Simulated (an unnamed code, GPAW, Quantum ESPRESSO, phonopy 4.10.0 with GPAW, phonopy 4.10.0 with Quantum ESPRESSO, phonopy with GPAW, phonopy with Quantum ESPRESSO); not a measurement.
## SiPb (F-43m): what a setting does to phonons from forces

Aim: how the phonons of SiPb (F-43m) from displaced cells move with one setting.

Main program and level: Quantum ESPRESSO 7.5; DFT PBE, scalar-relativistic, plane waves, JTH PAW pseudopotentials (first level).

Most raw output is cut from this account.

The structure was built from a prototype and need not be the compound's stable phase.

## Step 1: The starting structure

The structure is cubic, space group F-43m (No. 216). The conventional cell has a = 5.916 Å, b = 5.916 Å, c = 5.916 Å, α = 90.00°, β = 90.00°, γ = 90.00°. Nearest to Pb lie 4 Si at 2.56 Å. Nearest to Si lie 4 Pb at 2.56 Å. Farther neighbours are not listed.

## Step 2: A first look

A cheap run with smearing and empty bands tells whether the crystal has a gap, which sets the smearing width and the k meshes later on.

This step: DFT PBE, scalar-relativistic, plane waves, PAW; PAW set soft_1 (unnamed code).

input.yaml reads:

```yaml
crystal:
  lattice:
    - [0.0, 2.95777, 2.95777]
    - [2.95777, 0.0, 2.95777]
    - [2.95777, 2.95777, 0.0]
  atoms:
    - { symbol: Pb, position: [0.0, 0.0, 0.0] }
    - { symbol: Si, position: [0.25, 0.25, 0.25] }
kpoints:
  mp_grid: { grid: [6, 6, 6] }
hamiltonian:
  xc: pbe
  pseudopotentials: { kind: paw, paw: { folder: soft_1 } }
scf:
  occupations: { method: gaussian, width: 0.1 }
output:
  forces: true
  stress: true
  eigenvalues: true
```

The run is started by

```console
$ dft run input.yaml --threads 4 --pin off --max-ram 9216MiB --backend cpu --events-out ev --progress --plain --runs-dir out
```

Wall time 0.44 s (4 threads of Arm Neoverse V2, shared host); peak memory 0.29 GiB.

Worked out from the results:

```
pressure          : 11.50 GPa
volume per atom   : 25.88 Å³
gap on the k-mesh : 0 eV
```

No gap opens on this mesh, so smearing is kept; the start stands at 12 GPa.

## Step 3: The level's own cell, Quantum ESPRESSO PBE

A level has its own equilibrium cell, which is sought here; levels that aren't relaxed below take the first one's cell. Plane waves with JTH PAW potentials: the basis doesn't move with the atoms and converges with the cutoff.

This step: DFT PBE, scalar-relativistic, plane waves, JTH PAW pseudopotentials (Quantum ESPRESSO 7.5).

relax.py reads:

```python
import os
import numpy as np
from ase.io import read, write
from ase.calculators.espresso import Espresso, EspressoProfile
from ase.constraints import FixSymmetry
from ase.optimize import BFGS
from ase.filters import FrechetCellFilter

def calculator(label):
    return Espresso(profile=EspressoProfile(command='mpirun -n 4 pw.x -nk 4', pseudo_dir=os.path.abspath('pseudo')), directory=label,
                    pseudopotentials={'Pb': 'Pb.upf', 'Si': 'Si.upf'}, kpts=(12, 12, 12),
                    input_data=dict(ecutwfc=54.0, ecutrho=270.0, occupations='smearing', smearing='fd', degauss=0.00735, conv_thr=1e-10,
                                    mixing_beta=0.7, electron_maxstep=200, tprnfor=True, tstress=True))

atoms = read('POSCAR')
atoms.set_constraint(FixSymmetry(atoms, symprec=1e-3))
atoms.calc = calculator('relax')
opt = BFGS(FrechetCellFilter(atoms), trajectory='relax.traj')
if not opt.run(fmax=0.002, steps=80):
    raise RuntimeError('relaxation not converged')
print('cell', atoms.cell.cellpar().round(4), 'volume per atom', round(atoms.get_volume() / len(atoms), 4))
```

POSCAR reads:

```
Pb Si
 1.0000000000000000
     0.0000000000000000    2.9577700000000000    2.9577700000000000
     2.9577700000000000    0.0000000000000000    2.9577700000000000
     2.9577700000000000    2.9577700000000000    0.0000000000000000
 Pb  Si 
   1   1
Direct
  0.0000000000000000  0.0000000000000000 -0.0000000000000000
  0.2500000000000000  0.2500000000000000  0.2500000000000000
```

The run is started by

```console
$ python relax.py
```

Step by step:

| step | energy less that of the first step (eV) | volume (Å³) |
| --- | --- | --- |
| 1 | 0.0000 | 51.75 |
| 2 | -0.1251 | 53.80 |
| 3 | -0.3027 | 60.05 |
| 4 | -0.3115 | 61.50 |
| 5 | -0.3121 | 61.78 |
| 6 | -0.3122 | 61.80 |

| conventional cell, symmetrised | before | after | change |
| --- | --- | --- | --- |
| a (Å) | 5.916 | 6.276 | +6.1 % |
| b (Å) | 5.916 | 6.276 | +6.1 % |
| c (Å) | 5.916 | 6.276 | +6.1 % |
| volume (Å³/atom) | 25.88 | 30.90 | +19.4 % |

Final coordinates:

```
Pb Si
1.0
     0.00000    3.13807    3.13807
     3.13807    0.00000    3.13807
     3.13807    3.13807    0.00000
Pb Si
1 1
Direct
  0.00000 0.00000 0.00000
  0.25000 0.25000 0.25000
```

Numbers from this step:

* volume per atom: 30.90 Å³

The cutoff is raised for this step, since the stress converges more slowly than the forces and a low one would shrink the cell.

## Step 4: Displaced cells, Quantum ESPRESSO PBE (own cell)

At the zone centre all cells move alike, so single atoms of the unit cell are moved, by 0.02 Å along the few directions that symmetry leaves unlike. A plane-wave run of another program serves as the yardstick of the series.

forces.py reads:

```python
import os
import numpy as np
from ase.io import read, write
from ase.calculators.espresso import Espresso, EspressoProfile
from glob import glob

def calculator(label):
    return Espresso(profile=EspressoProfile(command='mpirun -n 4 pw.x -nk 4', pseudo_dir=os.path.abspath('pseudo')), directory=label,
                    pseudopotentials={'Pb': 'Pb.upf', 'Si': 'Si.upf'}, kpts=(12, 12, 12),
                    input_data=dict(ecutwfc=40.0, ecutrho=200.0, occupations='smearing', smearing='fd', degauss=0.00735, conv_thr=1e-10,
                                    mixing_beta=0.7, electron_maxstep=200, tprnfor=True, tstress=False))

forces = []
for name in sorted(glob('POSCAR-*')):
    atoms = read(name, format='vasp')
    atoms.calc = calculator(name.replace('POSCAR', 'disp'))
    forces.append(atoms.get_forces())
    print(name, 'energy', round(atoms.get_potential_energy(), 6), 'eV  largest force', round(float(abs(forces[-1]).max()), 5), 'eV/A', flush=True)
np.save('forces.npy', np.array(forces))
```

POSCAR reads:

```
Pb Si
 1.0000000000000000
     0.0000000000000000    3.1380748000000009    3.1380748000000005
     3.1380748000000001    0.0000000000000000    3.1380748000000005
     3.1380748000000001    3.1380748000000005    0.0000000000000000
 Pb  Si 
   1   1
Direct
  0.0000000000000000  0.0000000000000000  0.0000000000000000
  0.2500000000000001  0.2500000000000000  0.2500000000000000
```

displace.py reads:

```python
import phonopy
from phonopy.interface.calculator import read_crystal_structure, write_supercells_with_displacements

cell, info = read_crystal_structure('POSCAR', interface_mode='vasp')
ph = phonopy.Phonopy(cell, supercell_matrix=[1, 1, 1], primitive_matrix='P')
ph.generate_displacements(distance=0.02)
write_supercells_with_displacements('vasp', ph.supercell, ph.supercells_with_displacements)
ph.save('phonopy_disp.yaml')
print(len(ph.supercells_with_displacements), 'displaced supercells of', len(ph.supercell), 'atoms')
```

The run is started by

```console
$ python displace.py
$ python forces.py
```

The largest force component is 0.095 eV/Å. The forces are taken at 40 Ry, well under the cutoff of the relaxation, so they carry a larger basis error.

## Step 5: From forces to phonons, Quantum ESPRESSO PBE (own cell)

Forces over shifts give the constants, symmetry fills in the rest, and the drift of the forces is removed so that the acoustic modes vanish at Γ.

phonons.py reads:

```python
import numpy as np
import phonopy

ph = phonopy.load('phonopy_disp.yaml', produce_fc=False, is_nac=False)
f = np.load('forces.npy')
ph.forces = f - f.mean(axis=1, keepdims=True)
ph.produce_force_constants()
ph.symmetrize_force_constants()
ph.run_qpoints([[0, 0, 0]])
print('THz', np.round(ph.qpoints.frequencies[0], 3))
ph.set_irreps([0, 0, 0], degeneracy_tolerance=0.05)
ph.show_irreps()
```

The run is started by

```console
$ python phonons.py
```

Numbers from this step:

```
highest optical zone-centre mode (no LO-TO term) : 272.0 cm⁻¹
lowest optical zone-centre mode                  : 272.0 cm⁻¹
```

No LO-TO term; unit eigenvectors of the mass-weighted matrix. The modes at Γ (shares of kinetic energy by element, %):

```csv
mode,frequency (cm⁻¹),symmetry,Pb %,Si %
1,0.0,T2,88,12
2,0.0,T2,88,12
3,0.0,T2,88,12
4,272.0,T2,12,88
5,272.0,T2,12,88
6,272.0,T2,12,88
```

Displacements in mode 4 (272.0 cm⁻¹), the largest set to 1:
```
Pb1  0.00 -0.14  0.00
Si2  0.00  1.00  0.00
```

The lowest optical mode at Γ lies at 272 cm⁻¹.

## Step 6: Displaced cells, shift 0.02 Å

A small shift can drown in the noise of the forces and a large one picks up anharmonic terms, so the shift is scanned. Atomic orbitals (sz(dzp)) on a grid make a smaller and less complete basis than plane waves.

This step: DFT PBE, scalar-relativistic, numerical atomic orbitals (sz(dzp)), GPAW PAW setups (GPAW 26.7.0).

forces.py reads:

```python
import os
import numpy as np
from ase.io import read, write
from gpaw import GPAW, FermiDirac
from glob import glob
from ase.parallel import parprint, world

def calculator(label):
    return GPAW(mode='lcao', basis='sz(dzp)', h=0.14, xc='PBE', kpts={'size': (12, 12, 12), 'gamma': True},
                occupations=FermiDirac(0.1), convergence={'density': 1e-7}, maxiter=200, txt=label + '.txt')

forces = []
for name in sorted(glob('POSCAR-*')):
    atoms = read(name, format='vasp')
    atoms.calc = calculator(name.replace('POSCAR', 'disp'))
    forces.append(atoms.get_forces())
    parprint(name, 'energy', round(atoms.get_potential_energy(), 6), 'eV  largest force', round(float(abs(forces[-1]).max()), 5), 'eV/A', flush=True)
if world.rank == 0:
    np.save('forces.npy', np.array(forces))
```

POSCAR is that of step 4.

displace.py is that of step 4.

The run is started by

```console
$ python displace.py
$ mpirun -n 4 gpaw python forces.py
```

The largest force component is 0.13 eV/Å.

## Step 7: From forces to phonons, shift 0.02 Å

phonons.py is that of step 5.

The run is started by

```console
$ python phonons.py
```

The highest optical mode goes from 272 cm⁻¹ in the first run to 309 cm⁻¹ in the same cell.

## Step 8: The two compared: Quantum ESPRESSO PBE JTH PAW 40 (own cell) and GPAW PBE sz(dzp), shift 0.02 A

Both runs label their modes, so like is set beside like.

Worked out from the results:

```yaml
root_mean_square_difference: 37.23 cm⁻¹
largest_difference: 37.23 cm⁻¹
```

Optical modes, paired by symmetry label. Frequencies side by side, by row:

| q (reciprocal lattice) | mode | Quantum ESPRESSO PBE JTH PAW 40 (own cell) (cm⁻¹) | GPAW PBE sz(dzp), shift 0.02 A (cm⁻¹) |
| --- | --- | --- | --- |
| 0 0 0 | 4 | 272 | 309.2 |
| 0 0 0 | 5 | 272 | 309.2 |
| 0 0 0 | 6 | 272 | 309.2 |

The largest difference on the solved modes is 37.2 cm⁻¹, 14 % of the first level's highest frequency, on a mode that goes from 272 to 309 cm⁻¹.

## Step 9: Displaced cells, shift 0.001 Å

forces.py is that of step 6.

POSCAR is that of step 6.

displace.py, as its differences from that of step 6:

```diff
@@ -5,3 +5,3 @@
 ph = phonopy.Phonopy(cell, supercell_matrix=[1, 1, 1], primitive_matrix='P')
-ph.generate_displacements(distance=0.02)
+ph.generate_displacements(distance=0.001)
 write_supercells_with_displacements('vasp', ph.supercell, ph.supercells_with_displacements)
```

The run is started by

```console
$ python displace.py
$ mpirun -n 4 gpaw python forces.py
```

The largest force component is 0.0064 eV/Å.

## Step 10: From forces to phonons, shift 0.001 Å

phonons.py is that of step 7.

The run is started by

```console
$ python phonons.py
```

The highest optical mode goes from 272 cm⁻¹ in the first run to 305 cm⁻¹ in the same cell.

## Step 11: Side by side: Quantum ESPRESSO PBE JTH PAW 40 (own cell) and GPAW PBE sz(dzp), shift 0.001 A

Numbers from this step:

```
root-mean-square difference : 33.51 cm⁻¹
largest difference          : 33.51 cm⁻¹
```

Optical modes, paired by symmetry label. Frequencies side by side, by row:

| q (reciprocal lattice) | mode | Quantum ESPRESSO PBE JTH PAW 40 (own cell) (cm⁻¹) | GPAW PBE sz(dzp), shift 0.001 A (cm⁻¹) |
| --- | --- | --- | --- |
| 0 0 0 | 4 | 272 | 305.5 |
| 0 0 0 | 5 | 272 | 305.5 |
| 0 0 0 | 6 | 272 | 305.5 |

The largest difference on the solved modes is 33.5 cm⁻¹, 12 % of the first level's highest frequency, on a mode that goes from 272 to 305 cm⁻¹.

## Step 12: Forces on displaced atoms, shift 0.005 Å

forces.py is that of step 9.

POSCAR is that of step 9.

displace.py, as its differences from that of step 9:

```diff
@@ -5,3 +5,3 @@
 ph = phonopy.Phonopy(cell, supercell_matrix=[1, 1, 1], primitive_matrix='P')
-ph.generate_displacements(distance=0.001)
+ph.generate_displacements(distance=0.005)
 write_supercells_with_displacements('vasp', ph.supercell, ph.supercells_with_displacements)
```

The run is started by

```console
$ python displace.py
$ mpirun -n 4 gpaw python forces.py
```

The largest force component is 0.031 eV/Å.

## Step 13: From forces to phonons, shift 0.005 Å

phonons.py is that of step 10.

The run is started by

```console
$ python phonons.py
```

The highest optical mode goes from 272 cm⁻¹ in the first run to 307 cm⁻¹ in the same cell.

## Step 14: Side by side: Quantum ESPRESSO PBE JTH PAW 40 (own cell) and GPAW PBE sz(dzp), shift 0.005 A

Worked out from the results:

```
root-mean-square difference : 34.6 cm⁻¹
largest difference          : 34.6 cm⁻¹
```

Optical modes, paired by symmetry label. Frequencies side by side, by row:

```csv
q (reciprocal lattice),mode,Quantum ESPRESSO PBE JTH PAW 40 (own cell) (cm⁻¹),"GPAW PBE sz(dzp), shift 0.005 A (cm⁻¹)"
0 0 0,4,272,306.6
0 0 0,5,272,306.6
0 0 0,6,272,306.6
```

The largest difference on the solved modes is 34.6 cm⁻¹, 13 % of the first level's highest frequency, on a mode that goes from 272 to 307 cm⁻¹.

## Step 15: Forces on displaced atoms, shift 0.05 Å

forces.py is that of step 12.

POSCAR is that of step 12.

displace.py, as its differences from that of step 12:

```diff
@@ -5,3 +5,3 @@
 ph = phonopy.Phonopy(cell, supercell_matrix=[1, 1, 1], primitive_matrix='P')
-ph.generate_displacements(distance=0.005)
+ph.generate_displacements(distance=0.05)
 write_supercells_with_displacements('vasp', ph.supercell, ph.supercells_with_displacements)
```

The run is started by

```console
$ python displace.py
$ mpirun -n 4 gpaw python forces.py
```

The largest force component is 0.31 eV/Å.

## Step 16: From forces to phonons, shift 0.05 Å

phonons.py is that of step 13.

The run is started by

```console
$ python phonons.py
```

The highest optical mode goes from 272 cm⁻¹ in the first run to 311 cm⁻¹ in the same cell.

## Step 17: The two compared: Quantum ESPRESSO PBE JTH PAW 40 (own cell) and GPAW PBE sz(dzp), shift 0.05 A

Worked out from the results:

| Property | Result |
| --- | --- |
| root-mean-square difference | 39.16 cm⁻¹ |
| largest difference | 39.16 cm⁻¹ |

Optical modes, paired by symmetry label. Frequencies side by side, by row:

| q (reciprocal lattice) | mode | Quantum ESPRESSO PBE JTH PAW 40 (own cell) (cm⁻¹) | GPAW PBE sz(dzp), shift 0.05 A (cm⁻¹) |
| --- | --- | --- | --- |
| 0 0 0 | 4 | 272 | 311.1 |
| 0 0 0 | 5 | 272 | 311.1 |
| 0 0 0 | 6 | 272 | 311.1 |

The largest difference on the solved modes is 39.2 cm⁻¹, 14 % of the first level's highest frequency, on a mode that goes from 272 to 311 cm⁻¹.

## Step 18: Forces on displaced atoms, shift 0.1 Å

forces.py is that of step 15.

POSCAR is that of step 15.

displace.py, as its differences from that of step 15:

```diff
@@ -5,3 +5,3 @@
 ph = phonopy.Phonopy(cell, supercell_matrix=[1, 1, 1], primitive_matrix='P')
-ph.generate_displacements(distance=0.05)
+ph.generate_displacements(distance=0.1)
 write_supercells_with_displacements('vasp', ph.supercell, ph.supercells_with_displacements)
```

The run is started by

```console
$ python displace.py
$ mpirun -n 4 gpaw python forces.py
```

The largest force component is 0.63 eV/Å.

## Step 19: Force constants by phonopy, shift 0.1 Å

phonons.py is that of step 16.

The run is started by

```console
$ python phonons.py
```

The highest optical mode goes from 272 cm⁻¹ in the first run to 313 cm⁻¹ in the same cell.

## Step 20: Side by side: Quantum ESPRESSO PBE JTH PAW 40 (own cell) and GPAW PBE sz(dzp), shift 0.1 A

Numbers from this step:

| Property | Result |
| --- | --- |
| root-mean-square difference | 41.07 cm⁻¹ |
| largest difference | 41.07 cm⁻¹ |

Optical modes, paired by symmetry label. Frequencies side by side, by row:

| q (reciprocal lattice) | mode | Quantum ESPRESSO PBE JTH PAW 40 (own cell) (cm⁻¹) | GPAW PBE sz(dzp), shift 0.1 A (cm⁻¹) |
| --- | --- | --- | --- |
| 0 0 0 | 4 | 272 | 313.1 |
| 0 0 0 | 5 | 272 | 313.1 |
| 0 0 0 | 6 | 272 | 313.1 |

The largest difference on the solved modes is 41.1 cm⁻¹, 15 % of the first level's highest frequency, on a mode that goes from 272 to 313 cm⁻¹.

## Step 21: Forces on displaced atoms, shift 0.2 Å

forces.py is that of step 18.

POSCAR is that of step 18.

displace.py, as its differences from that of step 18:

```diff
@@ -5,3 +5,3 @@
 ph = phonopy.Phonopy(cell, supercell_matrix=[1, 1, 1], primitive_matrix='P')
-ph.generate_displacements(distance=0.1)
+ph.generate_displacements(distance=0.2)
 write_supercells_with_displacements('vasp', ph.supercell, ph.supercells_with_displacements)
```

The run is started by

```console
$ python displace.py
$ mpirun -n 4 gpaw python forces.py
```

The largest force component is 1.3 eV/Å.

## Step 22: Force constants by phonopy, shift 0.2 Å

phonons.py is that of step 19.

The run is started by

```console
$ python phonons.py
```

The highest optical mode goes from 272 cm⁻¹ in the first run to 316 cm⁻¹ in the same cell.

## Step 23: Side by side: Quantum ESPRESSO PBE JTH PAW 40 (own cell) and GPAW PBE sz(dzp), shift 0.2 A

Numbers from this step:

```
root-mean-square difference : 44.07 cm⁻¹
largest difference          : 44.07 cm⁻¹
```

Optical modes, paired by symmetry label. Frequencies side by side, by row:

```
q (reciprocal lattice)  mode  Quantum ESPRESSO PBE JTH PAW 40 (own cell) (cm⁻¹)  GPAW PBE sz(dzp), shift 0.2 A (cm⁻¹)
                 0 0 0     4                                                272                                 316.1
                 0 0 0     5                                                272                                 316.1
                 0 0 0     6                                                272                                 316.1
```

The largest difference on the solved modes is 44.1 cm⁻¹, 16 % of the first level's highest frequency, on a mode that goes from 272 to 316 cm⁻¹.

## Step 24: All levels side by side

Results are set side by side.

Optical modes at the zone centre, no LO-TO term. Levels:

| level | volume (Å³/atom) | highest (cm⁻¹) | median (cm⁻¹) | lowest optical (cm⁻¹) | imaginary modes |
| --- | --- | --- | --- | --- | --- |
| Quantum ESPRESSO PBE JTH PAW 40 (own cell) | 30.9 | 272 | 272 | 272 | 0 |
| GPAW PBE sz(dzp), shift 0.02 A | 30.9 | 309.2 | 309.2 | 309.2 | 0 |
| GPAW PBE sz(dzp), shift 0.001 A | 30.9 | 305.5 | 305.5 | 305.5 | 0 |
| GPAW PBE sz(dzp), shift 0.005 A | 30.9 | 306.6 | 306.6 | 306.6 | 0 |
| GPAW PBE sz(dzp), shift 0.05 A | 30.9 | 311.1 | 311.1 | 311.1 | 0 |
| GPAW PBE sz(dzp), shift 0.1 A | 30.9 | 313.1 | 313.1 | 313.1 | 0 |
| GPAW PBE sz(dzp), shift 0.2 A | 30.9 | 316.1 | 316.1 | 316.1 | 0 |

The highest mode spans 272.0 to 316.1 cm⁻¹ over the rows.

## Step 25: Results

| Item | Value |
| --- | --- |
| space group after relaxation | F-43m |
| highest and lowest optical mode, Quantum ESPRESSO PBE JTH PAW 40 (own cell) | 272 and 272 cm⁻¹ |
| highest and lowest optical mode, GPAW PBE sz(dzp), shift 0.02 A | 309 and 309 cm⁻¹ |
| highest and lowest optical mode, GPAW PBE sz(dzp), shift 0.001 A | 306 and 306 cm⁻¹ |
| highest and lowest optical mode, GPAW PBE sz(dzp), shift 0.005 A | 307 and 307 cm⁻¹ |
| highest and lowest optical mode, GPAW PBE sz(dzp), shift 0.05 A | 311 and 311 cm⁻¹ |
| highest and lowest optical mode, GPAW PBE sz(dzp), shift 0.1 A | 313 and 313 cm⁻¹ |
| highest and lowest optical mode, GPAW PBE sz(dzp), shift 0.2 A | 316 and 316 cm⁻¹ |
| highest optical zone-centre mode (no LO-TO term) (first level) | 272.0 cm⁻¹ |

Beside shift 0.02 A, shift 0.005 A and shift 0.05 A hold all modes within the tolerance of 3 cm⁻¹, while shift 0.2 A moves one by 6.8 cm⁻¹. Against the plane-wave reference shift 0.02 A misses by 14 % of its highest frequency (root mean square), an offset that the series doesn't resolve (program, basis, potentials). With Quantum ESPRESSO PBE the optical modes of SiPb at the zone centre lie at 272 cm⁻¹, so it is stable at Γ. No row of the table has an imaginary mode at the zone centre; other wavevectors were not solved. All members share one cell. Only the limit of small shifts gives harmonic frequencies; anharmonic terms grow as the square of the shift, soonest in soft modes. Linewidths and thermal expansion are left out. Spin-orbit coupling is left out, which can matter for the heavy elements here. In a metal the frequencies hang on the k mesh and the smearing, most of all near Kohn anomalies. The structure is a hypothetical one, built on a prototype. The electrons are smeared by 0.1 eV in the forces, which acts like an electron temperature; in a metal or semimetal, modes can move by several per cent with it and with the k mesh.

[Host names and launcher messages were left out of these logs when they were recorded.]

[Logs are printed without paths, hosts, clocks, repeated set-up lines and the standing remarks that a program may print on its own settings, such as how far it seeks lower states.]

[Hosts, paths, dates, database ids (printed as entryN), source tags and the programs' standing remarks are cut or masked in the printed files.]
